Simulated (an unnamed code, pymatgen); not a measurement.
# Diffraction from ZnFe2As2 with the As site 1 moved along a free direction

Space group I4/mmm (no. 139), a = 3.9664 Å, c = 9.1794 Å.

| site | atom | x | y | z |
| --- | --- | --- | --- | --- |
| 4e | As | 1/2 | 1/2 | 0.1303 |
| 2a | Zn | 0 | 0 | 0 |
| 4d | Fe | 0 | 1/2 | 1/4 |

A made-up structure: cell and coordinates come from a PBEsol relaxation of a made-up starting structure.

Calculated pattern (pymatgen): kinematic powder X-ray diffraction, neutral independent atoms without anomalous dispersion, Lorentz-polarisation factor of an unpolarised beam without monochromator, isotropic B of 1.12 Å² (As), 0.99 Å² (Zn) and 1.2 Å² (Fe).

Radiation: Cu Kα (mean) X-rays, λ = 1.54184 Å; lines of intensity 0.1 or more. Sites are counted in the order of the table. The series: the As site 1 moved along a free direction, symmetry kept. The site goes to (0.5000, 0.5000, 0.1323); (0.5000, 0.5000, 0.1382) at the smallest and largest shift.

The cell is held, so positions stay and only intensities move (strongest line of each pattern = 100). The table stops at 114.3°.

```
2θ (°)     hkl  shift (Å) = 0  0.0183  0.0731
 19.34     002           13.6    14.8    18.9
 24.45     101           10.2     9.0     6.1
 31.91     110           24.6    23.7    21.5
 37.11     103          100.0   100.0   100.0
 37.58     112           84.2    77.7    61.6
 39.26     004            0.7     0.8     0.9
 45.75     200           83.3    80.2    72.8
 50.11     202            3.0     3.3     4.3
 51.45     114           37.1    35.3    30.1
 52.55     211            2.1     1.9     1.3
 55.12     105           19.9    17.3    10.8
 60.31     213           40.7    40.7    40.7
 60.52     006           <0.1    <0.1     0.1
 61.83     204            0.4     0.4     0.6
 66.70     220           22.1    21.3    19.3
 70.06     116           14.6    15.6    18.6
 70.17     222            0.8     0.9     1.2
 72.19     301            0.4     0.3     0.2
 74.36     215           13.8    12.0     7.5
 75.85     310            3.5     3.3     3.0
 76.51     107            0.9     1.1     1.4
 78.87     303            8.0     8.0     8.0
 79.05     206           <0.1    <0.1     0.3
 79.16     312           12.2    11.2     8.8
 80.22     224            0.1     0.1     0.2
 84.42     008            4.8     4.4     3.5
 88.92     314           11.2    10.6     9.0
 89.79     321            0.4     0.4     0.2
 91.87     305            3.6     3.1     2.0
 93.09     118            1.8     1.6     0.9
 93.96     217            1.1     1.3     1.6
 96.27     323            9.2     9.2     9.2
 96.45     226           <0.1    <0.1     0.2
101.83     208           12.0    11.2     8.7
102.06     400            6.2     5.9     5.4
102.60     109           <0.1    <0.1     0.4
105.27     316            9.0     9.6    11.6
105.38     402            0.2     0.2     0.3
107.37     411            0.3     0.3     0.2
109.56     325            5.3     4.6     2.9
111.10     330            0.8     0.8     0.7
111.79     307            0.4     0.5     0.6
114.25  0 0 10            0.2     0.2     0.5
114.29     413            7.3     7.3     7.3
```

Among lines that reach an intensity of 2 and stay in both lists, at shift (Å) = 0.0731 202 rises most in proportion (3.0 to 4.3) and 105 falls most (19.9 to 10.8). Each list is scaled to its own strongest line, so a change of that line moves all others; ratios of lines are what counts.

Q: Read shift (Å) from I(202) = 3.62, I(105) = 14.92.

The ratio I(202)/I(105) runs 0.149 at 0, 0.191 at 0.0183, 0.399 at 0.0731. The sample's 0.243 interpolates to 0.036 on a logarithmic scale of the ratio; the value used was 0.0365.

Measured cost of this study's runs, whether or not they are used above (ZnFe2As2), all on 4 threads of Arm Neoverse V2, shared host:

| program | run | level | atoms | k-mesh | cutoff | runs | wall time |
| --- | --- | --- | --- | --- | --- | --- | --- |
| pymatgen | X-ray powder pattern | – | – | – | – | 2 | 1.2 s each |
| unnamed code | cell relaxation | PBEsol, spin-polarised | 5 | 11×11×11 | 420 eV | 1 | 3.2 min |

[Logs are printed without paths, hosts, clocks, repeated set-up lines and the standing remarks that a program may print on its own settings, such as how far it seeks lower states.]

[A formula made up here can match a known compound.]
